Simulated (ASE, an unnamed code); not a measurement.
# 2H-MoTe2/1T-ZrS2 heterobilayer (75 atoms): cost and accuracy of settings, part 2 of 2

One fixed geometry of 2H-MoTe2/1T-ZrS2 heterobilayer (75 atoms) is solved on a ladder of settings. A setting counts as converged where the r.m.s. difference of forces stays under 1 % of the r.m.s. force.

unnamed code; Kohn-Sham DFT, PBE+D3(BJ), PAW (set soft_2, large core), plane waves.

The cell: 13 Mo, 26 Te, 12 Zr and 24 S. Beside vacuum, support functions can miss their usual error bounds without a warning. The Brillouin zone is sampled at Γ only, in a cell whose shortest periodic width is 11 Å. Spin–orbit coupling is left out.

So far. Step 7 (RPW86 exchange with PBE correlation+rVV10): Forces differ from the reference by 212 meV/Å r.m.s., 139 % of their size; the level spacing by +0.0056 eV. Step 8 (Cutoff 350 eV): Forces differ from the reference by 0.74 meV/Å r.m.s., 0.49 % of their size, within a tolerance of 1 %; the energy by +3.3 meV/atom.

**10. What the reference run shows**

The comparisons rest on this run, so its electronic structure is set out here.

Length of the force by element:

```csv
element,coordination,atoms,mean length of the force (eV/Å),spread,least,most
Mo,all,13,0.322,0.139,0.0863,0.600
S,all,24,0.164,0.0905,0.0509,0.494
Te,all,26,0.261,0.120,0.0683,0.534
Zr,all,12,0.207,0.0863,0.0893,0.398
```

Löwdin charges by element (they lack the spilled electrons, 0.054 e an atom on average):

```csv
element,coordination,atoms,mean charge (e),spread,least,most
Mo,all,13,-0.0568,0.0042,-0.0664,-0.0515
S,all,24,-0.359,0.0172,-0.385,-0.329
Te,all,26,0.141,0.0185,0.112,0.175
Zr,all,12,0.814,0.004,0.807,0.821
```

By region:

| region | atoms | mean length of the force (eV/Å) |
| --- | --- | --- |
| layer 1 | 39 | 0.282 |
| layer 2 | 36 | 0.178 |

Bader charges by element:

| element | coordination | atoms | mean Bader charge (e) | spread | least | most |
| --- | --- | --- | --- | --- | --- | --- |
| Mo | all | 13 | 0.58 | 0.0024 | 0.575 | 0.583 |
| S | all | 24 | -1.07 | 0.0137 | -1.08 | -1.05 |
| Te | all | 26 | -0.267 | 0.0209 | -0.291 | -0.233 |
| Zr | all | 12 | 2.08 | 0.0021 | 2.08 | 2.09 |

Density of states as counts of states in windows of 1 eV (from the Fermi level), total and the larger projections:

| from (eV) | to (eV) | total | layer 1 | layer 2 | Te p | S p | Mo d | Zr d |
| --- | --- | --- | --- | --- | --- | --- | --- | --- |
| -18 | -14 | 0.0 | 0.0 | 0.0 | 0.0 | 0.0 | 0.0 | 0.0 |
| -14 | -13 | 2.0 | 0.0 | 2.0 | 0.0 | 0.0 | 0.0 | 0.0 |
| -13 | -12 | 45.6 | 2.4 | 43.2 | 0.1 | 0.3 | 0.0 | 4.2 |
| -12 | -11 | 24.6 | 21.9 | 2.7 | 1.3 | 0.1 | 0.9 | 0.0 |
| -11 | -10 | 27.8 | 27.6 | 0.1 | 0.7 | 0.0 | 2.9 | 0.0 |
| -10 | -6 | 0.0 | 0.0 | 0.0 | 0.0 | 0.0 | 0.0 | 0.0 |
| -6 | -5 | 19.7 | 13.0 | 6.5 | 9.5 | 4.1 | 1.9 | 1.6 |
| -5 | -4 | 52.9 | 22.0 | 30.4 | 15.5 | 21.4 | 5.7 | 6.9 |
| -4 | -3 | 79.1 | 34.9 | 43.5 | 20.4 | 29.8 | 10.9 | 11.7 |
| -3 | -2 | 71.3 | 31.6 | 38.8 | 18.3 | 30.9 | 12.5 | 6.7 |
| -2 | -1 | 60.5 | 40.2 | 19.3 | 22.8 | 18.7 | 15.8 | 0.4 |
| -1 | 0 | 42.6 | 37.7 | 4.3 | 15.4 | 3.7 | 21.4 | 0.5 |
| 0 | 1 | 11.0 | 0.3 | 10.4 | 0.1 | 1.3 | 0.2 | 8.9 |
| 1 | 2 | 67.7 | 37.6 | 28.0 | 11.2 | 6.1 | 25.3 | 21.3 |
| 2 | 3 | 65.1 | 31.2 | 31.6 | 12.9 | 4.7 | 17.0 | 26.2 |

The stored curve holds about 426 of the 626 electrons; the rest, give or take the few that broadening carries across the Fermi level, lie in deeper levels below its range.

The levels nearest the highest filled one (over half full), pooled over k-points and spins:

| level less the highest filled one (eV) | occupation |
| --- | --- |
| -0.0319 | 1.97 |
| -0.0268 | 1.97 |
| -0.0203 | 1.97 |
| -0.0132 | 1.96 |
| -0.009 | 1.96 |
| 0 | 1.95 |
| 0.337 | 0.09 |
| 0.351 | 0.069 |
| 0.357 | 0.061 |
| 0.916 | 0 |
| 0.920 | 0 |
| 1.27 | 0 |

Planar average of the electrostatic potential energy along the normal, with the Fermi level as zero, after a running mean with a triangular window 4 Å wide at its base:

```
height (Å)  potential energy (eV)
       0.0                   5.17
       0.7                   5.13
       1.3                   5.09
       2.1                   5.05
       2.7                   5.02
       3.4                   4.95
       4.0                   4.79
       4.8                   3.87
       5.4                   2.08
       6.1                  -1.24
       6.7                  -4.03
       7.4                  -6.86
       8.2                  -8.41
       8.8                  -8.97
       9.5                  -8.30
      10.1                  -7.04
      10.9                  -4.24
      11.5                  -1.61
      12.2                   0.55
      12.8                   0.43
      13.5                  -2.44
      14.1                  -5.55
      14.9                  -8.39
      15.5                  -9.00
      16.2                  -6.99
      17.0                  -3.28
      17.6                   0.15
      18.3                   3.29
      18.9                   4.72
      19.6                   5.32
      20.2                   5.36
      21.0                   5.33
      21.6                   5.29
      22.3                   5.25
      22.9                   5.22
      23.7                   5.18
```

Electrostatic potential energy in the ca plane at fractional y = 0.420, with atoms of Mo and Te and Zr and S within 0.2 Å of it. With pseudopotentials it is smooth inside the atoms' cores, unlike the true potential.

Values in eV, 13 rows by 16 columns, each cell a mean:
```
-21 -12   3 -18 -21   0   5  -6   2   3  -2   6   8   8   8   8
 -2   3   4   1  -1   6  -6 -32  -8   5   7   8   8   8   8   8
  3   5   5   4   3   6   4  -9  -7  -5   5   7   8   8   8   8
-10  -1  -1  -4  -8   5   7   1 -32 -31   1   7   8   8   8   8
 -1   0  -4   0   0   6   7   3 -17 -17   1   7   8   8   8   8
  5   5   5   5   5   7   7   6   4  -8 -28  -1   8   8   8   8
  4   1  -7   3   5   7   7   5   4  -3 -21   2   8   8   8   8
  5 -18 -36  -8   5   7  -1 -24  -3   5   6   7   8   8   8   8
  0  -7 -20  -3   1   6  -3 -26  -5   3   6   8   8   8   8   8
-22  -4   3 -10 -19   4   6   1 -21 -21   3   7   8   8   8   8
 -6  -5 -15  -4  -5   5   7   1 -30 -29   1   7   8   8   8   8
  3  -6 -26  -1   4   6   7   5  -2  -5 -13   4   8   8   8   8
-20  -8   1 -13 -18   3   7   6   5  -8 -32  -4   8   8   8   8
```
Columns run along c (16.0 Å, from fractional 0.28 to 0.95 of the cell; values clipped at the 3rd and 97th percentile), rows up along a (12.7 Å). Atoms in or near the plane, at fractional coordinates: Mo at (0.37, 0.41), Te at (0.44, 0.97), Te at (0.29, 0.97), Zr at (0.65, 0.21), S at (0.58, 0.37), S at (0.71, 0.54), Zr at (0.65, 0.71), S at (0.58, 0.87), S at (0.71, 0.04).

Valence density in the ca plane at fractional y = 0.420, with atoms of Mo and Te and Zr and S within 0.2 Å of it. It is the smooth field of the valence electrons, not physical close to the nuclei.

Values in e/Å³, 13 rows by 16 columns, each cell a mean:
```
0.3 0.4 0.2 0.4 0.3 0.2 0.2 0.5 0.3 0.2 0.4 0.1 0.0 0.0 0.0 0.0
0.2 0.2 0.2 0.2 0.2 0.1 0.5 0.8 0.6 0.1 0.0 0.0 0.0 0.0 0.0 0.0
0.2 0.1 0.1 0.2 0.1 0.0 0.2 0.6 0.6 0.3 0.1 0.0 0.0 0.0 0.0 0.0
0.4 0.4 0.3 0.4 0.4 0.1 0.0 0.1 2.6 2.5 0.1 0.0 0.0 0.0 0.0 0.0
0.3 0.3 0.4 0.3 0.2 0.1 0.0 0.1 1.1 1.2 0.3 0.1 0.0 0.0 0.0 0.0
0.1 0.1 0.1 0.1 0.1 0.0 0.0 0.0 0.1 0.6 0.8 0.4 0.0 0.0 0.0 0.0
0.1 0.3 0.6 0.2 0.1 0.0 0.0 0.1 0.1 0.5 0.8 0.3 0.0 0.0 0.0 0.0
0.1 1.5 5.1 0.6 0.1 0.0 0.4 0.8 0.5 0.1 0.1 0.0 0.0 0.0 0.0 0.0
0.3 0.6 1.9 0.4 0.2 0.1 0.4 0.9 0.5 0.1 0.0 0.0 0.0 0.0 0.0 0.0
0.5 0.4 0.2 0.4 0.5 0.1 0.1 0.3 1.6 1.4 0.1 0.0 0.0 0.0 0.0 0.0
0.4 0.5 1.0 0.5 0.3 0.1 0.0 0.1 2.4 2.3 0.1 0.0 0.0 0.0 0.0 0.0
0.2 0.5 1.7 0.3 0.2 0.0 0.0 0.1 0.2 0.5 0.7 0.2 0.0 0.0 0.0 0.0
0.4 0.4 0.3 0.4 0.4 0.2 0.0 0.0 0.1 0.6 0.8 0.5 0.0 0.0 0.0 0.0
```
Columns run along c (16.0 Å, from fractional 0.28 to 0.95 of the cell), rows up along a (12.7 Å). Atoms in or near the plane, at fractional coordinates: Mo at (0.37, 0.41), Te at (0.44, 0.97), Te at (0.29, 0.97), Zr at (0.65, 0.21), S at (0.58, 0.37), S at (0.71, 0.54), Zr at (0.65, 0.71), S at (0.58, 0.87), S at (0.71, 0.04).

Mean Löwdin charges: Mo -0.06, S -0.36, Te +0.14, Zr +0.81 e (they miss 0.65 % of the electrons, so they add up to more than the cell's charge). Mean Bader charges: Mo +0.58, S -1.07, Te -0.27, Zr +2.08 e. Just under the Fermi level the largest share is Mo d (63 % of the projected weight), just over it Zr d (72 % of the projected weight). The potential slopes across the vacuum by 0.056 eV/Å: the slab bears a dipole, and with periodic images along the normal there is no flat vacuum level to read.

**11. Distances and neighbours**

These statistics describe the geometry on which the runs were made.

Normalised to the volume that the atoms fill. g(r), total and by pair (bins of 0.2 Å):

| r (Å) | total | Te-Te | Te-S | Te-Mo | Te-Zr | S-S | S-Mo |
| --- | --- | --- | --- | --- | --- | --- | --- |
| 2.50 | 2.51 | 0.00 | 0.00 | 0.00 | 0.00 | 0.00 | 0.00 |
| 2.70 | 2.50 | 0.00 | 0.00 | 20.53 | 0.00 | 0.00 | 0.00 |
| 2.90 | 0.00 | 0.00 | 0.00 | 0.00 | 0.00 | 0.00 | 0.00 |
| 3.10 | 0.00 | 0.00 | 0.00 | 0.00 | 0.00 | 0.00 | 0.00 |
| 3.30 | 0.06 | 0.00 | 0.28 | 0.00 | 0.00 | 0.00 | 0.00 |
| 3.50 | 2.64 | 13.17 | 0.42 | 0.00 | 0.00 | 2.32 | 0.00 |
| 3.70 | 2.48 | 1.03 | 0.31 | 0.00 | 0.00 | 16.20 | 0.00 |
| 3.90 | 0.08 | 0.00 | 0.35 | 0.00 | 0.00 | 0.00 | 0.00 |
| 4.10 | 0.10 | 0.00 | 0.44 | 0.00 | 0.00 | 0.00 | 0.00 |
| 4.30 | 0.08 | 0.00 | 0.34 | 0.00 | 0.00 | 0.00 | 0.00 |
| 4.50 | 1.83 | 0.00 | 0.31 | 7.70 | 0.00 | 0.00 | 0.00 |
| 4.70 | 0.10 | 0.00 | 0.38 | 0.00 | 0.09 | 0.00 | 0.00 |
| 4.90 | 0.12 | 0.00 | 0.22 | 0.00 | 0.62 | 0.00 | 0.00 |
| 5.10 | 1.24 | 6.00 | 0.36 | 0.00 | 0.73 | 3.12 | 0.32 |
| 5.30 | 0.17 | 0.00 | 0.26 | 0.00 | 0.37 | 0.00 | 0.60 |
| 5.50 | 0.21 | 0.00 | 0.28 | 0.00 | 0.83 | 0.00 | 0.49 |
| 5.70 | 2.18 | 0.00 | 0.19 | 9.41 | 0.19 | 0.00 | 0.58 |
| 5.90 | 0.28 | 0.00 | 0.30 | 0.00 | 0.61 | 0.00 | 0.48 |
| 6.10 | 0.91 | 4.08 | 0.23 | 0.00 | 0.57 | 0.00 | 0.51 |
| 6.30 | 1.24 | 0.00 | 0.48 | 0.00 | 0.37 | 8.22 | 0.42 |
| 6.50 | 0.20 | 0.00 | 0.40 | 0.00 | 0.50 | 0.00 | 0.45 |
| 6.70 | 0.27 | 0.00 | 0.47 | 0.00 | 0.52 | 0.00 | 0.52 |
| 6.90 | 0.25 | 0.00 | 0.62 | 0.00 | 0.22 | 0.00 | 0.39 |
| 7.10 | 1.21 | 6.10 | 0.56 | 0.00 | 0.46 | 0.00 | 0.46 |
| 7.30 | 0.72 | 0.00 | 0.55 | 0.00 | 0.59 | 3.06 | 0.32 |
| 7.50 | 0.91 | 0.00 | 0.67 | 5.35 | 0.22 | 0.00 | 0.34 |
| 7.70 | 0.80 | 0.00 | 0.53 | 0.00 | 0.42 | 0.00 | 0.46 |
| 7.90 | 0.58 | 2.42 | 0.61 | 0.00 | 0.44 | 0.00 | 0.44 |

Bonds by pair of elements; cutoffs follow the first minimum of g(r), held within bounds set by covalent radii, and pairs that aren't listed don't count as bonded:

```
pair A-B  cutoff (Å)  bonds  mean length (Å)  spread (Å)  shortest (Å)  B about A  A about B
   Te-Mo        3.42     78             2.71       0.014          2.68          3          6
    S-Zr        3.28     72             2.57       0.014          2.54          3          6
```

How many atoms have how many bonded neighbours:

```
element  mean   3   6
     Mo     6   0  13
      S     3  24   0
     Te     3  26   0
     Zr     6   0  12
```

For some of the pairs, g(r) has its first main peak near 3.53 Å (Te-Te), 2.72 Å (Te-Mo) and 3.65 Å (S-S). Counting bonds as in the table, all Mo atoms have 6, all S atoms have 3, all Te atoms have 3 and all Zr atoms have 6 bonded neighbours.

The surroundings of Mo25, which bears the longest force, nearest first, numbered as they follow in the input and with coordinates relative to it.

| atom | x | y | z | distance (Å) | bonds | Löwdin charge (e) | Fx | Fy | Fz (eV/Å) |
| --- | --- | --- | --- | --- | --- | --- | --- | --- | --- |
| Mo25 | 0.00 | 0.00 | 0.00 | 0.00 | 6 | -0.05 | 0.117 | -0.034 | -0.588 |
| Te17 | -1.95 | 0.56 | 1.77 | 2.69 | 3 | 0.16 | -0.119 | -0.002 | 0.396 |
| Te29 | 1.47 | 1.39 | 1.78 | 2.70 | 3 | 0.15 | -0.070 | 0.160 | 0.303 |
| Te26 | 0.51 | -1.98 | 1.77 | 2.70 | 3 | 0.16 | -0.116 | 0.024 | 0.405 |
| Te18 | -1.95 | 0.54 | -1.83 | 2.73 | 3 | 0.12 | 0.153 | 0.161 | -0.014 |
| Te27 | 0.51 | -1.97 | -1.82 | 2.73 | 3 | 0.12 | -0.084 | 0.004 | 0.038 |
| Te30 | 1.49 | 1.42 | -1.82 | 2.75 | 3 | 0.12 | -0.319 | -0.059 | -0.066 |
| Mo16 | -2.42 | 2.53 | -0.02 | 3.51 | 6 | -0.06 | -0.169 | -0.093 | -0.265 |
| Mo34 | 3.41 | 0.83 | -0.03 | 3.51 | 6 | -0.06 | 0.252 | 0.190 | 0.040 |
| Mo13 | -3.41 | -0.86 | -0.02 | 3.52 | 6 | -0.06 | -0.009 | 0.064 | -0.057 |
| Mo28 | 0.97 | 3.39 | -0.01 | 3.52 | 6 | -0.05 | 0.298 | -0.108 | -0.116 |
| Mo31 | 2.45 | -2.53 | 0.00 | 3.52 | 6 | -0.06 | 0.084 | -0.229 | -0.390 |
| Mo22 | -0.98 | -3.39 | -0.01 | 3.52 | 6 | -0.05 | 0.093 | 0.139 | -0.232 |

The column of bonds counts only the pairs Te-Mo within 3.42 Å, S-Zr within 3.28 Å; other neighbours, such as metal atoms beside each other in a compound, aren't counted, and periodic images can show an atom twice.

**12. Outcome**

| Property | Result |
| --- | --- |
| free energy per atom | -3532.6522 eV/atom |
| r.m.s. force component | 0.1519 eV/Å |
| spacing of highest filled and lowest empty level | 0.3374 eV |
| wall time of the 7 DFT runs | 34 min |

What this shows: Tightening the reference moves its forces by 0.62 % with a cutoff of 500 eV and 3.0 % with cutting off the images along the normal, so it isn't converged in the treatment of images. No finished run tests a denser k-mesh on its own, so convergence there is open, and in a cell without a clear gap sampling can be the largest error. Of the other numerical variants, cutoff 350 eV (0.49 %) and support functions medium (0.96 %) stay within 1 % of the reference. Among the changes of functional, dispersion, potentials or spin set against this reference, functional RPBE+D3(BJ) moves the forces most, by 426 meV/Å r.m.s. (280 %). At 75 atoms the run with support functions medium takes roughly 1.5 times the time of plane waves (whose run also made extra analyses, so the like-for-like ratio is larger), in 26 SCF cycles against 16. Differences between support functions and plane waves include what basis error the plane-wave run still has.

In the run with isolated slab (cell lengthened by the program): the potential stands 5.71 eV above the highest filled level over the upper face and 5.04 eV under the lower one, a reading of the ionisation potential at this level on the run's k-points; the difference is the slab's dipole. In the reference run: between filled and empty levels lie 0.337 eV at Γ alone; the mesh holds the band edges only if they fold onto it, so the gap at this level can be narrower or closed. 5 levels are partly filled, by over 2 %, under the smearing. Counting bonds as in the table, all Mo atoms have 6, all S atoms have 3, all Te atoms have 3 and all Zr atoms have 6 bonded neighbours.

**Limits.** The geometry was built by rule, was displaced at random and isn't relaxed at this level: its force components are 0.15 eV/Å r.m.s. The slab bears a dipole and has periodic images along its normal, so a spurious field crosses the vacuum.

Wall times in the study that this comes from, which may hold more runs than are used here (unnamed code, SCF and DOS, Zr12Te26Mo13S24, 75 atoms, k-mesh 1×1×1), all on 4 threads of Arm Neoverse N1, shared host:

| level | cutoff | runs | wall time |
| --- | --- | --- | --- |
| PBE+D3(BJ) | 420 eV | 2 | 4.8 to 7.7 min each |
| PBE+D3(BJ), medium-accuracy support functions | 420 eV | 1 | 12 min |
| PBE+D3(BJ) | 500 eV | 1 | 2.8 min |
| RPBE+D3(BJ) | 420 eV | 1 | 2 min |
| – | 420 eV | 1 | 3.2 min |
| PBE+D3(BJ) | 350 eV | 1 | 98 s |

[Logs are printed without paths, hosts, clocks, repeated set-up lines and the standing remarks that a program may print on its own settings, such as how far it seeks lower states.]

[Hosts, paths, dates, database ids (printed as entryN), source tags and the programs' standing remarks are cut or masked in the printed files.]
